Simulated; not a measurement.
# Zr/AlN/TaC: current against voltage

Aim: the current through Zr/AlN/TaC at finite bias, with the potential solved under that bias. The lower electrode is Zr hcp(0001), the upper one TaC rock salt(111); the barrier is AlN zinc blende(111) (whole bilayers). In the first transport cell, after relaxation, the nearest pair of electrode and barrier is Zr–N at 2.12 Å, along the normal, at the lower face and Ta–Al at 3.20 Å, at a slant, at the upper one. All share a net of side 3.111 Å, which strains the lower electrode by -3.7 %, the upper one by -1.8 % and the barrier by +0.0 %, against typed lattice constants near PBE's. The first steps treat the bulk electrodes alone.

Calculated with an electronic-structure code; PBE DFT, plane waves, PAW files, in the first sound run; inputs show where later runs differ.

**1. Starting point**

Symmetry: P6_3/mmc, No. 194, hexagonal system. Conventional cell: a = 3.111 Å, b = 3.111 Å, c = 5.303 Å, α = 90.00°, β = 90.00°, γ = 120.00°. Nearest to Zr lie 12 Zr at 3.11 to 3.20 Å.

As a file:

```cif
data_structure
_symmetry_space_group_name_H-M 'P6_3/mmc'
_symmetry_Int_Tables_number 194
_cell_length_a 3.1110
_cell_length_b 3.1110
_cell_length_c 5.3033
_cell_angle_alpha 90.000
_cell_angle_beta 90.000
_cell_angle_gamma 120.000
_cell_volume 44.45
loop_
_atom_site_label
_atom_site_type_symbol
_atom_site_symmetry_multiplicity
_atom_site_Wyckoff_symbol
_atom_site_fract_x
_atom_site_fract_y
_atom_site_fract_z
_atom_site_occupancy
Zr1 Zr 2 d 0.33333 0.66667 0.75000 1
```

**2. Layer spacing of the electrode, 2 atoms, electrode Zr hcp(0001)**

The electrode is held to the junction's net and relaxed along the normal; its spacing is used for the ideal lead layers.

Input file input.yaml:

```yaml
crystal:
  lattice:
    - [3.111, 0.0, 0.0]
    - [-1.5555, 2.6942050312, 0.0]
    - [0.0, 0.0, 5.3033315789]
  atoms:
    - { symbol: Zr, position: [0.0, 0.0, 0.0] }
    - { symbol: Zr, position: [0.3333333333, 0.6666666667, 0.5] }
kpoints:
  mp_grid: { grid: [12, 12, 6] }
scf:
  occupations: { method: fermi_dirac, width: 0.1 }
  max_iter: 150
hamiltonian:
  xc: pbe
relax:
  f_tol: 0.01
  max_steps: 40
  cell: { fix: [a, b, angles] }
```

Started as:

```
dft run input.yaml --threads 4 --pin off --max-ram 16384MiB --backend cpu --events-out ev --progress --plain --runs-dir out
```

Numbers of over 12 decimals in the logs are rounded to 6 here.

What it wrote:

```text
Engine: dft, aarch64-unknown-linux-gnu
Pseudopotentials: kind: paw
Pseudopotential: Zr, paw, valence charge 12, recommended cutoff 420 eV (normal), Zr.paw
Functional definition: PBE
  parameter kappa = 0.804
  parameter beta = 0.066725
  exchange = pbe_x(kappa = kappa, mu = beta*pi^2/3)
  correlation = pbe_c(beta = beta)
Crystal: 2 atoms, lattice volume = 44.451 Å³
Basis set: ecut = 420 eV, 881 PW (Γ), exchange–correlation on 48×48×72 points (8 copies of the dense FFT grid, shifted against one another)
Bands: 16, of which v1, the nominal top of the filled ones, is band 12 counted from 1 (11 counted from 0)
Symmetry: 24 space group operations
Space group: P63/mmc (ITA 194), of the structure as read, at distance tolerance 3.5e-5 Å
k-points: 76 of 864
Non-local potential: Zr, projectors of the file, l = 0: 3, l = 1: 2, l = 2: 2, l = 3: 2
PAW form: soft (Blöchl's): semilocal exchange-correlation on the pseudo side does not see the compensation charge
PAW one-centre angular grid: Zr, 590 points (default); XC on 64 Gauss nodes
Initial density: superposition of atomic densities (neutral atoms: chi_scale 0, normalization atom), corrected by the library's trained network
Initial wavefunctions: pseudopotential atomic-orbital guess
Functional: x = pbe(κ = 0.804, μ = 0.219515), c = pbe(β = 0.066725)
SCF iter   1: F=—  HF=-8367.641135 eV  |F-HF|=—  |Δ(HF+E_count)|=         —  Δρ=2.59e-3  dr2=1.06e-3  ethr=1.77e-3  ⟨swp⟩=4.8  Hψ=5164  notcnv=0
preconditioner: auto → Kerker (q_TF=auto, 2.462 Å⁻¹)  [metal: Δε(μ)=0.024 eV  Ē_g=3.267 eV  σ=0.100 eV  W_gap=0.06  n_scr=10 (ndim 8)  ℏωp=15.8 eV  f_vac=0.000  D(μ)=2.39/eV (n_scr^D=22)]
SCF iter   2: F=—  HF=-8367.640347 eV  |F-HF|=—  |Δ(HF+E_count)|=   7.88e-4  Δρ=1.57e-3  dr2=4.56e-4  ethr=4.43e-6  ⟨swp⟩=2.8  Hψ=2681  notcnv=0
SCF iter   3: F=—  HF=-8367.640644 eV  |F-HF|=—  |Δ(HF+E_count)|=   2.97e-4  Δρ=3.16e-4  dr2=2.61e-5  ethr=1.90e-6  ⟨swp⟩=2.9  Hψ=2244  notcnv=0
SCF iter   4: F=—  HF=-8367.640660 eV  |F-HF|=—  |Δ(HF+E_count)|=   1.56e-5  Δρ=1.37e-4  dr2=5.48e-6  ethr=1.09e-7  ⟨swp⟩=2.1  Hψ=2026  notcnv=0
iter 5 did not close the SCF: its close was put off for the readings that it lacked (scf_convergence_deferred on its scf_iter line)
SCF iter   5: F=-8367.640658 eV  HF=-8367.640658 eV  |F-HF|=1.50e-8  |Δ(HF+E_count)|=   1.22e-6  Δρ=1.59e-5  dr2=7.35e-8  ethr=2.29e-8  ⟨swp⟩=2.0  Hψ=1949  notcnv=0
SCF iter   6: F=-8367.640658 eV  HF=-8367.640658 eV  |F-HF|=2.02e-9  |Δ(HF+E_count)|=   5.16e-9  Δρ=4.27e-6  dr2=4.54e-9  ethr=3.06e-10  ⟨swp⟩=2.0  Hψ=4605  notcnv=0
SCF 1 converged in 6 iterations: F = -8367.640658 eV  dr2 = 4.54e-9
  greatest PAW one-centre occupation: 0.996 electrons in one spin orbital (limit 2), on the Zr atom at site 1 (counted from 0), in its partial waves of l = 0
relax step   1: F+E_penalty+E_count = -8367.64065845 eV  Δ(F+E_penalty+E_count) = +0.000e0 eV  max|allowed force component| = 7.864e-17 eV/Å  Δτ_max = 0.0000 Å  P = +4.839 GPa  Ω = 44.451 Å³  fix = [a, b, alpha, beta, gamma]  reactions: a +6.370, b +6.370 GPa  (6 SCF iters, dr2 threshold 1.00e-7 eV, accepted)
Crystal: 2 atoms, lattice volume = 45.202 Å³
Basis set: ecut = 420 eV, 895 PW (Γ), exchange–correlation on 48×48×72 points (8 copies of the dense FFT grid, shifted against one another)
Initial density: handed on by an earlier stage of this run
Initial wavefunctions: those handed on with the density
iter 1 solved again at ethr=2.27e-6 eV; its pass at ethr=3.10e-3 eV (dr2=5.44e-4 eV) is discarded
SCF iter   1: F=—  HF=-8367.643085 eV  |F-HF|=—  |Δ(HF+E_count)|=         —  Δρ=1.07e-3  dr2=5.33e-4  ethr=2.27e-6  ⟨swp⟩=2.3  Hψ=8509  notcnv=0
preconditioner: auto → Kerker (q_TF=auto, 2.455 Å⁻¹)  [metal: Δε(μ)=0.008 eV  Ē_g=3.225 eV  σ=0.100 eV  W_gap=0.02  n_scr=10 (ndim 8)  ℏωp=15.6 eV  f_vac=0.000  D(μ)=2.44/eV (n_scr^D=22)]
SCF iter   2: F=—  HF=-8367.643002 eV  |F-HF|=—  |Δ(HF+E_count)|=   8.25e-5  Δρ=6.54e-4  dr2=2.12e-4  ethr=2.22e-6  ⟨swp⟩=1.0  Hψ=1216  notcnv=0
SCF iter   3: F=—  HF=-8367.642950 eV  |F-HF|=—  |Δ(HF+E_count)|=   5.26e-5  Δρ=7.13e-5  dr2=1.32e-6  ethr=8.84e-7  ⟨swp⟩=2.1  Hψ=1627  notcnv=0
SCF iter   4: F=—  HF=-8367.642992 eV  |F-HF|=—  |Δ(HF+E_count)|=   4.25e-5  Δρ=1.16e-5  dr2=3.28e-8  ethr=5.52e-9  ⟨swp⟩=2.6  Hψ=2150  notcnv=0
iter 5 did not close the SCF: its close was put off for the readings that it lacked (scf_convergence_deferred on its scf_iter line)
SCF iter   5: F=-8367.642992 eV  HF=-8367.642992 eV  |F-HF|=6.00e-10  |Δ(HF+E_count)|=   1.43e-8  Δρ=2.04e-6  dr2=1.03e-9  ethr=1.37e-10  ⟨swp⟩=2.0  Hψ=1916  notcnv=0
SCF iter   6: F=-8367.642992 eV  HF=-8367.642992 eV  |F-HF|=1.09e-11  |Δ(HF+E_count)|=  6.48e-10  Δρ=3.61e-7  dr2=3.82e-11  ethr=4.28e-12  ⟨swp⟩=1.2  Hψ=3591  notcnv=0
SCF 2 converged in 6 iterations: F = -8367.642992 eV  dr2 = 3.82e-11
relax step   2: F+E_penalty+E_count = -8367.64299227 eV  Δ(F+E_penalty+E_count) = -2.334e-3 eV  max|allowed force component| = 1.099e-16 eV/Å  Δτ_max = 0.0000 Å  P = +3.010 GPa  Ω = 45.202 Å³  energy of the carried Pulay correction = -9.168e-5 eV  fix = [a, b, alpha, beta, gamma]  reactions: a +4.858, b +4.858 GPa  (6 SCF iters, dr2 threshold 2.00e-7 eV, accepted)
Crystal: 2 atoms, lattice volume = 44.993 Å³
Basis set: ecut = 420 eV, 893 PW (Γ), exchange–correlation on 48×48×72 points (8 copies of the dense FFT grid, shifted against one another)
iter 1 solved again at ethr=1.18e-7 eV; its pass at ethr=3.10e-3 eV (dr2=2.83e-5 eV) is discarded
SCF iter   1: F=—  HF=-8367.643465 eV  |F-HF|=—  |Δ(HF+E_count)|=         —  Δρ=3.00e-4  dr2=4.18e-5  ethr=1.18e-7  ⟨swp⟩=2.8  Hψ=7821  notcnv=0
preconditioner: auto → Kerker (q_TF=auto, 2.457 Å⁻¹)  [metal: Δε(μ)=0.007 eV  Ē_g=3.238 eV  σ=0.100 eV  W_gap=0.02  n_scr=10 (ndim 8)  ℏωp=15.7 eV  f_vac=0.000  D(μ)=2.43/eV (n_scr^D=22)]
SCF iter   2: F=—  HF=-8367.643495 eV  |F-HF|=—  |Δ(HF+E_count)|=   3.01e-5  Δρ=1.82e-4  dr2=1.61e-5  ethr=1.18e-7  ⟨swp⟩=1.0  Hψ=1216  notcnv=0
SCF iter   3: F=-8367.643491 eV  HF=-8367.643491 eV  |F-HF|=1.44e-8  |Δ(HF+E_count)|=   4.03e-6  Δρ=1.93e-5  dr2=1.46e-7  ethr=8.33e-10  ⟨swp⟩=3.2  Hψ=4973  notcnv=0
SCF 3 converged in 3 iterations: F = -8367.643491 eV  dr2 = 1.46e-7
relax step   3: F+E_penalty+E_count = -8367.64349057 eV  Δ(F+E_penalty+E_count) = -4.983e-4 eV  max|allowed force component| = 7.864e-17 eV/Å  Δτ_max = 0.0000 Å  P = +3.503 GPa  Ω = 44.993 Å³  energy of the carried Pulay correction = -6.629e-5 eV  fix = [a, b, alpha, beta, gamma]  reactions: a +5.272, b +5.272 GPa  (3 SCF iters, dr2 threshold 2.00e-7 eV, accepted)
Initial wavefunctions: pseudopotential atomic-orbital guess (no wavefunctions were taken with the density)
iter 1 solved again at ethr=5.88e-8 eV; its pass at ethr=3.10e-3 eV (dr2=1.41e-5 eV) is discarded
SCF iter   1: F=—  HF=-8367.643522 eV  |F-HF|=—  |Δ(HF+E_count)|=         —  Δρ=2.91e-5  dr2=1.67e-7  ethr=5.88e-8  ⟨swp⟩=3.6  Hψ=9078  notcnv=0
preconditioner: auto → Kerker (q_TF=auto, 2.457 Å⁻¹)  [metal: Δε(μ)=0.006 eV  Ē_g=3.237 eV  σ=0.100 eV  W_gap=0.01  n_scr=10 (ndim 8)  ℏωp=15.7 eV  f_vac=0.000  D(μ)=2.43/eV (n_scr^D=22)]
SCF iter   2: F=—  HF=-8367.643559 eV  |F-HF|=—  |Δ(HF+E_count)|=   3.64e-5  Δρ=1.73e-5  dr2=7.38e-8  ethr=6.97e-10  ⟨swp⟩=1.2  Hψ=1265  notcnv=0
SCF iter   3: F=—  HF=-8367.643559 eV  |F-HF|=—  |Δ(HF+E_count)|=   4.58e-8  Δρ=2.53e-6  dr2=7.30e-10  ethr=3.08e-10  ⟨swp⟩=1.1  Hψ=1232  notcnv=0
SCF iter   4: F=-8367.643559 eV  HF=-8367.643559 eV  |F-HF|=5.46e-12  |Δ(HF+E_count)|=   2.03e-9  Δρ=2.44e-7  dr2=1.10e-11  ethr=1.00e-12  ⟨swp⟩=4.1  Hψ=6436  notcnv=0
SCF 4 converged in 4 iterations: F = -8367.643559 eV  dr2 = 1.10e-11
relax step   4: F+E_penalty+E_count = -8367.64355881 eV  Δ(F+E_penalty+E_count) = -6.824e-5 eV  max|allowed force component| = 8.789e-17 eV/Å  Δτ_max = 0.0000 Å  P = +3.504 GPa  Ω = 44.993 Å³  fix = [a, b, alpha, beta, gamma]  reactions: a +5.272, b +5.272 GPa  stress off target by 3.24e-2 GPa on what of the cell is left free  SCF on the basis re-selected at this cell (its energy is not comparable with the rows above)  (4 SCF iters)
basis re-selected at this cell: Δ(F+E_penalty+E_count) = -6.824e-5 eV, ΔP = +0.000 GPa vs the last step (what re-selecting the basis moved, of the pressure what is left beyond the Pulay correction that the steps carried, after the strain that the cell walked since its last selection, with what the two solves' SCF thresholds leave and, on support functions, any second-order correction that the steps lacked; it is no m [...]
SCF converged after 4 iterations
Free energy (F): -8367.643559 eV
Harris-Foulkes:  -8367.643559 eV  (|F-HF|=5.46e-12)
Internal energy: -8367.563502 eV  (E = F + TS)
E sigma→0 (E₀):  -8367.603530 eV
Entropy (-TS):   -0.080057 eV (-40.029 meV/atom)
Fermi energy:    14.502216 eV
--- Per-component energies (eV) ---
  E_band       = -178.777172
  E_kinetic    = 667.548170
  E_local      = -1223.908037  (includes V_loc(G=0)·N_el)
  E_nonlocal   = 161.610006
  E_hartree    = 379.859084
  E_xc         = -323.645076
  E_vxc        = -382.325261  (∫ρ·V_xc dr)
  E_paw        = -5908.488994  (= ΣΔE_a)
  E_vpaw       = -161.420281  (= ΣTr[D̂ρ^β])
  E_aug_tail   = 0.000050  (compensation charges beyond the density's cutoff)
  E_ewald      = -2120.538703
  E_smearing   = -0.080057  (= −TS)
  E_closure    = 0.000000  (closes the sum)
  Σ components = -8367.643559   (vs F -8367.643559, Δ=0.00e0)
--- Forces (eV/Å), atoms counted from 1 ---
  atom   1  Zr    -0.00000000    -0.00000000     0.00000000
  atom   2  Zr     0.00000000     0.00000000     0.00000000
  max |Σ_I F_I| component: 4.63e-17 eV/Å
--- Stress (GPa, compression-positive) ---
        5.271896       0.000000       0.000000
        0.000000       5.271896       0.000000
        0.000000       0.000000      -0.032394
  P = ⅓ Tr σ = 3.5038 GPa (35.038 kbar)
--- Relaxed structure (3 steps of the walk, 3 accepted, 1 SCFs on fresh bases) ---
  F+E_penalty+E_count = -8367.64355881 eV   max|allowed force component| = 8.789e-17 eV/Å   (the final SCF, on the basis selected at the relaxed cell)
  cell:  # Å, volume = 44.9927 Å³
    - [3.111000, 0, 0.0]
    - [-1.555500, 2.694205, 0.0]
    - [0.0, 0.0, 5.367990]
  atoms:
    - { symbol: Zr, position: [9.25185853962002e-18, -5.0885221963063406e-17, 0.0] }
    - { symbol: Zr, position: [0.333333, 0.666667, 0.5] }
```

The job ended after 2.7 s (4 threads of Arm Neoverse V1, shared host; peak memory 0.37 GiB; 9.8 s of CPU time).

Step by step:

```csv
step,energy less that of the first step (eV),largest force component (eV/Å),pressure (GPa),volume (Å³)
1,0.0000,0.0000,4.84,44.45
2,-0.0023,0.0000,3.01,45.20
3,-0.0028,0.0000,3.50,44.99
4*,-0.0029,0.0000,3.50,44.99
```

Relaxation steps marked * repeat the geometry before them on a plane-wave basis chosen anew for their cell, so energy and pressure can jump there.

The run keeps the 24 symmetry operations that it works with, so distortions that break them were not tested.

```csv
"conventional cell, symmetrised",before,after,change
a (Å),3.111,3.111,+0.0 %
b (Å),3.111,3.111,+0.0 %
c (Å),5.303,5.368,+1.2 %
volume (Å³/atom),22.23,22.50,+1.2 %
```

Final coordinates:

```xyz
2
Lattice="3.1110 0.0000 0.0000 -1.5555 2.6942 0.0000 0.0000 0.0000 5.3680" Properties=species:S:1:pos:R:3 pbc="T T T"
Zr    0.0000    0.0000    0.0000
Zr    0.0000    1.7961    2.6840
```

Numbers from this step:

```yaml
free_energy: -8367.6436 eV
fermi_energy: 14.50 eV
pressure: 3.504 GPa
```

The cell grew by 1.2 % in volume.

**3. The strained electrode, 6 atoms, electrode TaC rock salt(111)**

System of this step: TaC. Symmetry: R-3m, No. 166, trigonal system. The conventional cell has a = 3.111 Å, b = 3.111 Å, c = 7.857 Å, α = 90.00°, β = 90.00°, γ = 120.00°. Nearest to Ta lie 6 C at 2.22 Å. Nearest to C lie 6 Ta at 2.22 Å. Farther neighbours are not listed.

The electrode is held to the junction's net and relaxed along the normal; its spacing is used for the ideal lead layers.

input.yaml, the sections that differ from step 2:

```yaml
crystal:
  lattice:
    - [3.111, 0.0, 0.0]
    - [-1.5555, 2.6942050312, 0.0]
    - [0.0, 0.0, 7.8570451376]
  atoms:
    - { symbol: Ta, position: [0.0, 0.0, 0.0] }
    - { symbol: C, position: [0.3333333333, 0.6666666667, 0.1666666667] }
    - { symbol: Ta, position: [0.6666666667, 0.3333333333, 0.3333333333] }
    - { symbol: C, position: [0.0, 0.0, 0.5] }
    - { symbol: Ta, position: [0.3333333333, 0.6666666667, 0.6666666667] }
    - { symbol: C, position: [0.6666666667, 0.3333333333, 0.8333333333] }
kpoints:
  mp_grid: { grid: [12, 12, 4] }
# scf, hamiltonian, relax: as in step 2
```

What it wrote:

```text
[...]
Crystal: 6 atoms, lattice volume = 65.855 Å³
Basis set: ecut = 420 eV, 1275 PW (Γ), exchange–correlation on 48×48×108 points (8 copies of the dense FFT grid, shifted against one another)
Bands: 32, of which v1, the nominal top of the filled ones, is band 26 counted from 1 (25 counted from 0)
Symmetry: 36 space group operations
[...]
k-points: 69 of 576
[...]
SCF iter   1: F=—  HF=-30553.113763 eV  |F-HF|=—  |Δ(HF+E_count)|=         —  Δρ=1.95e-3  dr2=1.63e-3  ethr=1.77e-3  ⟨swp⟩=5.3  Hψ=9008  notcnv=0
[...]
SCF iter   6: F=-30553.113887 eV  HF=-30553.113887 eV  |F-HF|=1.29e-9  |Δ(HF+E_count)|=  8.73e-11  Δρ=2.76e-6  dr2=3.31e-9  ethr=1.96e-10  ⟨swp⟩=4.0  Hψ=6870  notcnv=0
SCF 1 converged in 6 iterations: F = -30553.113887 eV  dr2 = 3.31e-9
[...]
relax step   1: F+E_penalty+E_count = -30553.11388693 eV  Δ(F+E_penalty+E_count) = +0.000e0 eV  max|allowed force component| = 1.348e-26 eV/Å  Δτ_max = 0.0000 Å  P = +7.151 GPa  Ω = 65.855 Å³  fix = [a, b, alpha, beta, gamma]  reactions: a +11.062, b +11.062 GPa  (6 SCF iters, dr2 threshold 1.00e-7 eV, accepted)
Crystal: 6 atoms, lattice volume = 65.709 Å³
[...]
SCF iter   4: F=-30553.114174 eV  HF=-30553.114174 eV  |F-HF|=1.56e-9  |Δ(HF+E_count)|=   3.52e-7  Δρ=6.89e-6  dr2=2.38e-8  ethr=1.18e-9  ⟨swp⟩=4.1  Hψ=7115  notcnv=0
SCF 2 converged in 4 iterations: F = -30553.114174 eV  dr2 = 2.38e-8
relax step   2: F+E_penalty+E_count = -30553.11417427 eV  Δ(F+E_penalty+E_count) = -2.873e-4 eV  max|allowed force component| = 3.122e-27 eV/Å  Δτ_max = 0.0000 Å  P = +7.936 GPa  Ω = 65.709 Å³  energy of the carried Pulay correction = +2.801e-4 eV  fix = [a, b, alpha, beta, gamma]  reactions: a +11.575, b +11.575 GPa  (4 SCF iters, dr2 threshold 6.00e-7 eV, accepted)
Crystal: 6 atoms, lattice volume = 65.781 Å³
[...]
SCF iter   3: F=-30553.114184 eV  HF=-30553.114184 eV  |F-HF|=1.31e-7  |Δ(HF+E_count)|=   6.93e-7  Δρ=2.40e-5  dr2=3.08e-7  ethr=1.18e-9  ⟨swp⟩=4.6  Hψ=7140  notcnv=0
SCF 3 converged in 3 iterations: F = -30553.114184 eV  dr2 = 3.08e-7
relax step   3: F+E_penalty+E_count = -30553.11418407 eV  Δ(F+E_penalty+E_count) = -9.801e-6 eV  max|allowed force component| = 6.600e-27 eV/Å  Δτ_max = 0.0000 Å  P = +7.547 GPa  Ω = 65.781 Å³  energy of the carried Pulay correction = +1.414e-4 eV  fix = [a, b, alpha, beta, gamma]  reactions: a +11.321, b +11.321 GPa  (3 SCF iters, dr2 threshold 6.00e-7 eV, accepted)
[...]
SCF iter   5: F=-30553.114018 eV  HF=-30553.114018 eV  |F-HF|=7.28e-12  |Δ(HF+E_count)|=    0.00e0  Δρ=1.10e-7  dr2=4.27e-12  ethr=1.00e-12  ⟨swp⟩=4.0  Hψ=6996  notcnv=0
SCF 4 converged in 5 iterations: F = -30553.114018 eV  dr2 = 4.27e-12
relax step   4: F+E_penalty+E_count = -30553.11401762 eV  Δ(F+E_penalty+E_count) = +1.665e-4 eV  max|allowed force component| = 8.135e-28 eV/Å  Δτ_max = 0.0000 Å  P = +7.544 GPa  Ω = 65.781 Å³  fix = [a, b, alpha, beta, gamma]  reactions: a +11.319, b +11.319 GPa  stress off target by 6.95e-3 GPa on what of the cell is left free  SCF on the basis re-selected at this cell (its energy is not comparable with the rows above)  (5 SCF iters)
basis re-selected at this cell: Δ(F+E_penalty+E_count) = +1.665e-4 eV, ΔP = -0.003 GPa vs the last step (what re-selecting the basis moved, of the pressure what is left beyond the Pulay correction that the steps carried, after the strain that the cell walked since its last selection, with what the two solves' SCF thresholds leave and, on support functions, any second-order correction that the steps lacked; it is no m [...]
SCF converged after 5 iterations
Free energy (F): -30553.114018 eV
[...]
Internal energy: -30553.054661 eV  (E = F + TS)
E sigma→0 (E₀):  -30553.084339 eV
Entropy (-TS):   -0.059357 eV (-9.893 meV/atom)
Fermi energy:    20.193034 eV
[...]
--- Stress (GPa, compression-positive) ---
       11.319172       0.000000      -0.000000
       -0.000000      11.319172       0.000000
       -0.000000       0.000000      -0.006948
  P = ⅓ Tr σ = 7.5438 GPa (75.438 kbar)
--- Relaxed structure (3 steps of the walk, 3 accepted, 1 SCFs on fresh bases) ---
[...]
cell:  # Å, volume = 65.7812 Å³
    - [3.111000, 0, 0]
    - [-1.555500, 2.694205, 0]
    - [0, 0, 7.848223]
  atoms:
    - { symbol: Ta, position: [0, 0, 0] }
    - { symbol: C, position: [0.333333, 0.666667, 0.166667] }
    - { symbol: Ta, position: [0.666667, 0.333333, 0.333333] }
    - { symbol: C, position: [0, 0, 0.500000] }
    - { symbol: Ta, position: [0.333333, 0.666667, 0.666667] }
    - { symbol: C, position: [0.666667, 0.333333, 0.833333] }
```

Elapsed: 5.7 s, on 4 threads; peak memory 0.44 GiB; 21 s of CPU time.

The steps of the relaxation:

```
step  energy less that of the first step (eV)  largest force component (eV/Å)  pressure (GPa)  volume (Å³)
   1                                   0.0000                          0.0000            7.15        65.86
   2                                  -0.0003                          0.0000            7.94        65.71
   3                                  -0.0003                          0.0000            7.55        65.78
  4*                                  -0.0001                          0.0000            7.54        65.78
```

Relaxation steps marked * repeat the geometry before them on a plane-wave basis chosen anew for their cell, so energy and pressure can jump there.

Forces are held to the 36 operations that the run works with; a distortion that breaks them can't arise in this run.

```
conventional cell, symmetrised  before  after  change
                         a (Å)   3.111  3.111  +0.0 %
                         b (Å)   3.111  3.111  +0.0 %
                         c (Å)   7.857  7.848  -0.1 %
              volume (Å³/atom)   10.98  10.96  -0.1 %
```

The relaxed structure:

```cif
data_structure
_symmetry_space_group_name_H-M 'P 1'
_symmetry_Int_Tables_number 1
_cell_length_a 3.1110
_cell_length_b 3.1110
_cell_length_c 7.8482
_cell_angle_alpha 90.000
_cell_angle_beta 90.000
_cell_angle_gamma 120.000
_cell_volume 65.78
loop_
_atom_site_label
_atom_site_type_symbol
_atom_site_fract_x
_atom_site_fract_y
_atom_site_fract_z
_atom_site_occupancy
Ta1 Ta 0.00000 0.00000 0.00000 1
C2 C 0.33333 0.66667 0.16667 1
Ta3 Ta 0.66667 0.33333 0.33333 1
C4 C 0.00000 0.00000 0.50000 1
Ta5 Ta 0.33333 0.66667 0.66667 1
C6 C 0.66667 0.33333 0.83333 1
```

Numbers from this step:

| Property | Result |
| --- | --- |
| free energy | -30553.1140 eV |
| Fermi energy | 20.19 eV |
| pressure | 7.544 GPa |

[end of part 1 of 4]

[Logs are printed without paths, hosts, clocks, repeated set-up lines and the standing remarks that a program may print on its own settings, such as how far it seeks lower states.]

[Hosts, paths, dates, database ids (printed as entryN), source tags and the programs' standing remarks are cut or masked in the printed files.]
